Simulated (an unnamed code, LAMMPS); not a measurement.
# Charge trapping in a frame of amorphous polythiophene (as short chains C42S10H26) from 250 K (234 atoms), part 3 of 4

Does an extra electron or hole in a frame of amorphous polythiophene (as short chains C42S10H26) from 250 K (234 atoms) stay spread out, or do the atoms trap it?

unnamed code; Kohn-Sham DFT, PBEsol, PAW (set soft_2), plane waves.

The cell: 126 C, 30 S and 78 H. The network of contacts between molecules at the start is that of the classical potential that made the cell. The Brillouin zone is sampled at Γ only, in a cell whose shortest periodic width is 15 Å.

So far. Step 3 (Relaxation): The relaxation converged after 40 steps, 8.88 eV below its start, with a largest force component of 0.031 eV/Å. Step 5 (An extra electron, atoms held): An extra electron, atoms held: the energy stands 3.49 eV above that of the reference, with a moment of 0.84 μB.

## Step 6: An extra electron, atoms relaxed

The atoms now respond to the charge; the energy gained comes from screening by the atoms, from trapping if the charge localises, and from any strain left in the reference.

input.yaml

```yaml
crystal:
  lattice:
    - [14.52448, 0.0, 0.0]
    - [0.0, 14.52448, 0.0]
    - [0.0, 0.0, 14.52448]
  atoms:
    [... the 234 atom lines of step 4 ...]
total_charge: -1
kpoints:
  mp_grid: { grid: [1, 1, 1] }
hamiltonian:
  xc: pbesol
scf:
  occupations: { method: fermi_dirac, width: 0.01 }
  lower_state_search: "off"
output:
  forces: true
magnetization:
  spin_polarized: true
  initial_magnetization: 1
relax:
  f_tol: 0.05
  max_steps: 90
```

Run with:

```bash
$ dft run input.yaml --threads 8 --pin off --max-ram 15872MiB --backend cpu --events-out ev --progress --plain --runs-dir out
```

Numbers of over 12 decimals in the logs are rounded to 6 here.

Output:

```text
[...]
Crystal: 234 atoms, lattice volume = 3064.092 Å³
Basis set: ecut = 420 eV, 60005 PW (Γ), exchange–correlation on 200×200×200 points (8 copies of the dense FFT grid, shifted against one another)
Bands: 616, of which v1, the nominal top of the filled ones, is band 382 counted from 1 (381 counted from 0)
Symmetry: 1 space group operations
[...]
k-points: 1
[...]
Starting moments: Σ|m| = 1 μB on 234 of 234 sites
[...]
SCF iter   1: F=—  HF=-58962.139245 eV  |F-HF|=—  |Δ(HF+E_count)|=         —  Δρ=5.17e-2 (↑5.15e-2 ↓5.17e-2)  dr2=4.68e2  dr2_m=8.99e-3  M=1.000 μB ∫|m|=1.011 μB  β_m=1.00  ethr=3.10e-3  ⟨swp⟩=6.0  Hψ=5684  notcnv=0  defer=120
[...]
SCF iter  19: F=-58825.566022 eV  HF=-58825.566025 eV  |F-HF|=2.21e-6  |Δ(HF+E_count)|=   3.28e-6  Δρ=4.85e-6 (↑4.85e-6 ↓3.85e-6)  dr2=2.90e-6  dr2_m=3.23e-7  M=0.833 μB ∫|m|=0.938 μB  ethr=6.08e-10  ⟨swp⟩=1.0  Hψ=2789  notcnv=0
SCF 1 converged in 19 iterations: F = -58825.566022 eV  dr2 = 2.90e-6
[...]
relax step   1: F+E_penalty+E_count = -58825.56602239 eV  Δ(F+E_penalty+E_count) = +0.000e0 eV  max|allowed force component| = 2.801e-1 eV/Å  Δτ_max = 0.0000 Å  (19 SCF iters, dr2 threshold 6.25e-5 eV, accepted)
[...]
relax step   2: F+E_penalty+E_count = -58825.57329440 eV  Δ(F+E_penalty+E_count) = -7.272e-3 eV  max|allowed force component| = 1.771e-1 eV/Å  Δτ_max = 0.0470 Å  (15 SCF iters, dr2 threshold 4.90e-6 eV, accepted)
[...]
relax step   3: F+E_penalty+E_count = -58825.58329080 eV  Δ(F+E_penalty+E_count) = -9.996e-3 eV  max|allowed force component| = 1.370e-1 eV/Å  Δτ_max = 0.0255 Å  (19 SCF iters, accepted)
[...]
relax step   4: F+E_penalty+E_count = -58825.34515977 eV  Δ(F+E_penalty+E_count) = +2.381e-1 eV  max|allowed force component| = 5.381e-1 eV/Å  Δτ_max = 0.2000 Å  (19 SCF iters, dr2 threshold 7.50e-6 eV, rejected (line search))
[...]
relax step   5: F+E_penalty+E_count = -58825.58977678 eV  Δ(F+E_penalty+E_count) = -6.486e-3 eV  max|allowed force component| = 4.857e-2 eV/Å  Δτ_max = 0.0237 Å  (16 SCF iters, accepted)
SCF converged after 16 iterations
Magnetization: 0.8538 μB (381.9269 up, 381.0731 down)
Absolute magnetization: 0.9663 μB (∫|ρ↑−ρ↓|, with the PAW one-centre terms)
[...]
Per-site moments (μB) at R_I (Å): [(7.07145328672668e-5, 0.454041), (0.000131896, 0.567703), (-4.191770394763986e-6, 0.450810), (5.1392780482620365e-5, 0.450604), (4.958964355413013e-5, 0.570306), [...]
Free energy (F): -58825.589777 eV
[...]
Internal energy: -58825.573552 eV  (E = F + TS)
E sigma→0 (E₀):  -58825.581665 eV
Entropy (-TS):   -0.016224 eV (-0.069 meV/atom)
Fermi energy:    3.488257 eV
[...]
--- Forces (eV/Å), atoms counted from 1 ---
  atom   1  C      0.00111046    -0.00060188     0.00469927
  atom   2  C     -0.00395579    -0.00199510    -0.00217426
  atom   3  C     -0.00077061     0.00269224     0.00280084
  atom   4  C      0.00174074     0.00098529    -0.00089114
  atom   5  C      0.00173060    -0.00542387     0.00565113
  atom   6  S      0.00972075     0.00091272     0.00176067
  atom   7  C     -0.00219676    -0.00028337    -0.00387377
  atom   8  C      0.00498353     0.00222451     0.00066763
  atom   9  C      0.00131777     0.00338934     0.00087460
  atom  10  C     -0.00490402    -0.00054436    -0.00210586
  atom  11  S      0.00207545     0.00297868     0.00276766
  atom  12  C      0.00238896    -0.00307012    -0.00090705
  atom  13  C      0.00102643     0.00090321    -0.00146383
  atom  14  C     -0.00122701     0.00114512     0.00021710
[...]
atom 233  H      0.00913610     0.00884723    -0.00477210
  atom 234  H      0.00085912     0.00064521    -0.00605209
  max |Σ_I F_I| component: 1.88e-5 eV/Å
--- Relaxed structure (5 steps of the walk, 4 accepted, 0 SCFs on fresh bases) ---
  F+E_penalty+E_count = -58825.58977678 eV   max|allowed force component| = 4.857e-2 eV/Å
  atoms:
    - { symbol: C, position: [0.486847, 0.625295, 0.922128] }
    - { symbol: C, position: [0.573761, 0.574861, 0.902502] }
    - { symbol: C, position: [0.638612, 0.542399, 0.963485] }
    - { symbol: C, position: [0.713662, 0.497538, 0.920902] }
[...]
- { symbol: H, position: [0.307583, 0.335671, 0.185217] }
```

It took 8.6 min on 8 threads of Arm Neoverse V1, shared host; peak memory 8.2 GiB; 67 min of CPU time.

The relaxation converged after 5 steps, 0.0238 eV below its start, with a largest force component of 0.049 eV/Å.

An extra electron, atoms relaxed: the energy stands 3.46 eV above that of the reference, with a moment of 0.85 μB.

## Step 7: An extra electron, levels at the relaxed geometry

A single point at the new geometry gives levels and spin density.

input.yaml

```yaml
crystal:
  lattice:
    - [14.52448, 0.0, 0.0]
    - [0.0, 14.52448, 0.0]
    - [0.0, 0.0, 14.52448]
  atoms:
    - { symbol: C, position: [0.48685, 0.62529, 0.92213] }
    - { symbol: C, position: [0.57376, 0.57486, 0.9025] }
    - { symbol: C, position: [0.63861, 0.5424, 0.96349] }
    - { symbol: C, position: [0.71366, 0.49754, 0.9209] }
    - { symbol: C, position: [0.70712, 0.49514, 0.82597] }
    - { symbol: S, position: [0.60708, 0.54999, 0.79113] }
    [... 222 atom lines left out ...]
    - { symbol: H, position: [0.93954, 0.23915, 0.8775] }
    - { symbol: H, position: [0.01126, 0.23413, 0.05455] }
    - { symbol: H, position: [0.13317, 0.29512, 0.17391] }
    - { symbol: H, position: [0.37205, 0.2476, 0.12959] }
    - { symbol: H, position: [0.36336, 0.35751, 0.07783] }
    - { symbol: H, position: [0.30758, 0.33567, 0.18522] }
total_charge: -1
kpoints:
  mp_grid: { grid: [1, 1, 1] }
hamiltonian:
  xc: pbesol
scf:
  occupations: { method: fermi_dirac, width: 0.01 }
  lower_state_search: "off"
output:
  forces: true
  stress: true
  populations: true
  dos:
    method: { smearing: { sigma: 0.1 } }
    de: 0.1
    projected: { site_lists: { C: [C], H: [H], S: [S] } }
  eigenvalues: true
  write_density: true
  write_potential: true
  volumetric_format: npy
magnetization:
  spin_polarized: true
  initial_magnetization: 1
```

Output:

```text
[...]
Crystal: 234 atoms, lattice volume = 3064.092 Å³
Basis set: ecut = 420 eV, 60005 PW (Γ), exchange–correlation on 200×200×200 points (8 copies of the dense FFT grid, shifted against one another)
Bands: 616, of which v1, the nominal top of the filled ones, is band 382 counted from 1 (381 counted from 0)
Symmetry: 1 space group operations
[...]
k-points: 1
[...]
Starting moments: Σ|m| = 1 μB on 234 of 234 sites
[...]
SCF iter   1: F=—  HF=-58961.904858 eV  |F-HF|=—  |Δ(HF+E_count)|=         —  Δρ=5.17e-2 (↑5.15e-2 ↓5.17e-2)  dr2=4.67e2  dr2_m=1.10e-2  M=1.000 μB ∫|m|=1.012 μB  β_m=1.00  ethr=3.10e-3  ⟨swp⟩=6.0  Hψ=5684  notcnv=0  defer=124
[...]
SCF iter   4: F=—  HF=-58825.221869 eV  |F-HF|=—  |Δ(HF+E_count)|=    2.18e1  Δρ=5.42e-3 (↑5.36e-3 ↓5.42e-3)  dr2=5.87e0  dr2_m=7.76e-4  M=0.703 μB ∫|m|=0.760 μB  β_m=0.30  ethr=3.10e-3  ⟨swp⟩=3.0  Hψ=1578  notcnv=0  defer=446
[...]
SCF iter   9: F=—  HF=-58825.573256 eV  |F-HF|=—  |Δ(HF+E_count)|=   7.77e-2  Δρ=5.86e-4 (↑5.78e-4 ↓5.86e-4)  dr2=1.97e-1  dr2_m=1.22e-4  M=0.728 μB ∫|m|=0.802 μB  β_m=0.30  ethr=4.53e-5  ⟨swp⟩=4.0  Hψ=1326  notcnv=0  defer=446
[...]
SCF iter  11: F=—  HF=-58825.602650 eV  |F-HF|=—  |Δ(HF+E_count)|=   2.10e-2  Δρ=2.50e-4 (↑2.50e-4 ↓2.00e-4)  dr2=1.04e-1  dr2_m=8.14e-5  M=0.789 μB ∫|m|=0.883 μB  β_m=0.73  ethr=2.17e-5  ⟨swp⟩=3.0  Hψ=814  notcnv=0  defer=446
[...]
SCF iter  25: F=—  HF=-58825.589751 eV  |F-HF|=—  |Δ(HF+E_count)|=   1.77e-8  Δρ=4.68e-7 (↑4.68e-7 ↓3.21e-7)  dr2=1.68e-7  dr2_m=6.66e-10  M=0.854 μB ∫|m|=0.967 μB  β_m=0.96  ethr=4.73e-11  ⟨swp⟩=2.5  Hψ=1491  notcnv=0  defer=446
SCF iter  26: F=-58825.589751 eV  HF=-58825.589751 eV  |F-HF|=5.80e-8  |Δ(HF+E_count)|=   2.55e-9  Δρ=3.71e-7 (↑3.71e-7 ↓3.23e-7)  dr2=8.12e-8  dr2_m=3.25e-10  M=0.854 μB ∫|m|=0.967 μB  ethr=1.31e-11  ⟨swp⟩=20.0  Hψ=11131  notcnv=0
SCF 1 converged in 26 iterations: F = -58825.589751 eV  dr2 = 8.12e-8
[...]
SCF converged after 26 iterations
Magnetization: 0.8539 μB (381.9270 up, 381.0730 down)
Absolute magnetization: 0.9666 μB (∫|ρ↑−ρ↓|, with the PAW one-centre terms)
[...]
Per-site moments (μB) at R_I (Å): [(7.068322123664134e-5, 0.454050), (0.000131539, 0.567724), (-4.174030771450724e-6, 0.450787), (5.1231458693019885e-5, 0.450610), (4.931804851969456e-5, 0.570288), [...]
Free energy (F): -58825.589751 eV
[...]
Internal energy: -58825.573527 eV  (E = F + TS)
E sigma→0 (E₀):  -58825.581639 eV
Entropy (-TS):   -0.016224 eV (-0.069 meV/atom)
Fermi energy:    3.488323 eV
[...]
Σ components = -58825.589751   (vs F -58825.589751, Δ=0.00e0)
--- Forces (eV/Å), atoms counted from 1 ---
  atom   1  C     -0.00105941     0.00387912     0.00325368
  atom   2  C     -0.00114386    -0.00343897     0.00022805
  atom   3  C     -0.00048937     0.00235953    -0.00289003
  atom   4  C      0.00212191     0.00090144     0.00240041
[...]
atom 234  H      0.00138397    -0.00021121    -0.00844348
  max |Σ_I F_I| component: 8.71e-5 eV/Å
--- Stress (GPa, compression-positive) ---
        0.424208      -0.013423       0.038747
       -0.013423       0.556283      -0.012265
        0.038747      -0.012265       0.560189
  P = ⅓ Tr σ = 0.5136 GPa (5.136 kbar)
--- Band table (eV) ---
[...]
--- Löwdin populations: 234 sites ---
  site symbol       q [e]    m [muB]
     0      C      4.4717     0.0003
     1      C      4.1051     0.0004
     2      C      4.1786    -0.0000
[...]
233      H      0.8076     0.0003
  spilling = 0.011838 (of n_electrons = 763.000000)
```

Elapsed: 2.8 min, on 8 threads; peak memory 8.4 GiB.

An extra electron, levels at the relaxed geometry: the energy stands 3.46 eV above that of the reference, with a moment of 0.85 μB.

The levels nearest the highest filled one (over half full), pooled over k-points and spins:

| level less the highest filled one (eV) | occupation |
| --- | --- |
| -1.35 | 1 |
| -1.27 | 1 |
| -1.26 | 1 |
| 0 | 0.593 |
| 0.0107 | 0.334 |
| 0.0337 | 0.048 |
| 0.0403 | 0.025 |
| 0.152 | 0 |

Spin density in the bc plane at fractional x = 0.006, with atoms of C and H and S within 0.2 Å of it.

Values in units of 1e-3 e/Å³, 13 rows by 16 columns, each cell a mean:
```
 0.1  0.1  0.1  0.0  0.0  0.0  0.0  0.0  0.0  0.8  1.9  0.1  0.0  0.1  0.1  0.0
 0.0  0.0  0.0 -0.2 -0.1  0.0  0.0  0.0  0.0  0.8  2.9  0.7  0.0  0.1  0.0  0.0
 0.0  0.0  0.2  0.1  0.0  0.0  0.0  0.1  0.3  0.5  0.3  0.5  0.0  0.0  0.0  0.0
 0.0  0.0  0.1  0.7  0.1  0.2  0.1  0.1  0.6  1.5  1.2  0.5  0.1  0.0  0.1  0.1
 0.1  0.0  0.0  0.0  0.0  0.6  1.1  0.2  0.1  0.1  0.0  0.1  1.1  0.8  1.1  0.2
 0.3  0.3  0.5  0.1  0.0  0.0  0.0  0.0  0.1  0.0  0.0  0.0  0.2  0.1  0.1  0.0
 0.1  0.2  1.0  0.2  0.0  0.0  0.0  0.0  0.2  0.1  0.0  0.1  0.6  0.9  0.4  0.0
 0.2  0.3  0.1  0.0  0.0  0.0  0.0  0.0  0.1  0.0  0.0  0.1  1.1  1.5  1.1  0.2
-0.1  0.8  0.1  0.0  0.0  0.0  0.0  0.0  0.8  0.8 -0.1  0.0  0.1 -0.1  0.0  0.0
 0.3  0.0  0.0  0.0  0.0  0.0  0.1  0.1  2.2  3.5  0.4  0.0  0.0  0.0  0.3  2.4
 0.2  0.0  0.0  0.0  0.0  0.0  0.1  0.2  0.0 -0.2 -0.2  0.0  0.0  0.0  0.1  0.7
 0.0  0.1  0.1  0.0  0.0  0.0  0.1  0.1  0.1  2.9  0.4  0.0  0.1  0.0  0.0  0.0
 0.0  0.0  0.0  0.0  0.0  0.0  0.0  0.0  0.0  0.6  0.2  0.1  0.1  0.0  0.1  0.0
```
Columns run along b (14.5 Å), rows up along c (14.5 Å). Atoms in or near the plane, at fractional coordinates: C at (0.38, 0.65), H at (0.32, 0.51), C at (0.67, 0.85), S at (0.62, 0.74), H at (0.51, 0.09), H at (0.67, 0.38), C at (0.83, 0.45), S at (0.10, 0.53), C at (0.20, 0.84), H at (0.84, 0.37), H at (0.97, 0.01), H at (0.23, 0.05).

## Step 8: Neutral at the geometry of the electron

The neutral cell at the new geometry gives the energy of that geometry without the charge.

input.yaml

```yaml
crystal:
  lattice:
    - [14.52448, 0.0, 0.0]
    - [0.0, 14.52448, 0.0]
    - [0.0, 0.0, 14.52448]
  atoms:
    [... the 234 atom lines of step 7 ...]
kpoints:
  mp_grid: { grid: [1, 1, 1] }
hamiltonian:
  xc: pbesol
scf:
  occupations: { method: fixed }
output:
  forces: true
  stress: true
  populations: true
  dos:
    method: { smearing: { sigma: 0.1 } }
    de: 0.1
    projected: { site_lists: { C: [C], H: [H], S: [S] } }
  eigenvalues: true
```

Output:

```text
[...]
Crystal: 234 atoms, lattice volume = 3064.092 Å³
Basis set: ecut = 420 eV, 60005 PW (Γ), exchange–correlation on 200×200×200 points (8 copies of the dense FFT grid, shifted against one another)
Bands: 615, of which v1, the nominal top of the filled ones, is band 381 counted from 1 (380 counted from 0)
Symmetry: 1 space group operations
[...]
k-points: 1
[...]
SCF iter   1: F=—  HF=-58829.749881 eV  |F-HF|=—  |Δ(HF+E_count)|=         —  Δρ=7.11e-3  dr2=2.99e0  ethr=1.77e-3  ⟨swp⟩=5.0  Hψ=2204  notcnv=0  defer=232
[...]
SCF iter  10: F=—  HF=-58829.034680 eV  |F-HF|=—  |Δ(HF+E_count)|=   1.09e-6  Δρ=2.00e-6  dr2=2.50e-7  ethr=2.91e-10  ⟨swp⟩=2.0  Hψ=680  notcnv=0  defer=227
SCF iter  11: F=-58829.034680 eV  HF=-58829.034680 eV  |F-HF|=2.14e-9  |Δ(HF+E_count)|=   1.47e-7  Δρ=9.60e-7  dr2=5.55e-8  ethr=1.31e-11  ⟨swp⟩=18.0  Hψ=4553  notcnv=0
SCF 1 converged in 11 iterations: F = -58829.034680 eV  dr2 = 5.55e-8
[...]
SCF converged after 11 iterations
Free energy (F): -58829.034680 eV
[...]
Internal energy: -58829.034680 eV  (E = F + TS)
E sigma→0 (E₀):  -58829.034680 eV
Fermi energy:    2.209129 eV
[...]
Σ components = -58829.034680   (vs F -58829.034680, Δ=0.00e0)
--- Forces (eV/Å), atoms counted from 1 ---
  atom   1  C     -0.00532014     0.00358896     0.00673899
  atom   2  C      0.00819463    -0.00419069    -0.00592807
  atom   3  C     -0.00067809     0.00096484     0.00129454
  atom   4  C      0.00017522     0.00348850     0.00223376
[...]
atom 234  H      0.00473956     0.00410439    -0.01594543
  max |Σ_I F_I| component: 1.38e-4 eV/Å
--- Stress (GPa, compression-positive) ---
        0.410801       0.016615      -0.012343
        0.016615       0.570985      -0.043188
       -0.012343      -0.043188       0.562133
  P = ⅓ Tr σ = 0.5146 GPa (5.146 kbar)
--- Band table (eV) ---
[...]
--- Löwdin populations: 234 sites ---
  site symbol       q [e]
     0      C      4.4698
     1      C      4.1034
     2      C      4.1764
[...]
233      H      0.8088
  spilling = 0.011852 (of n_electrons = 762.000000)
```

The job ended after 56 s (8 threads; peak memory 4.6 GiB).

Neutral at the geometry of the electron: the energy stands 0.0177 eV above that of the reference.

(Part 3 of 4 ends here.)

[Logs are printed without paths, hosts, clocks, repeated set-up lines and the standing remarks that a program may print on its own settings, such as how far it seeks lower states.]

[Hosts, paths, dates, database ids (printed as entryN), source tags and the programs' standing remarks are cut or masked in the printed files.]
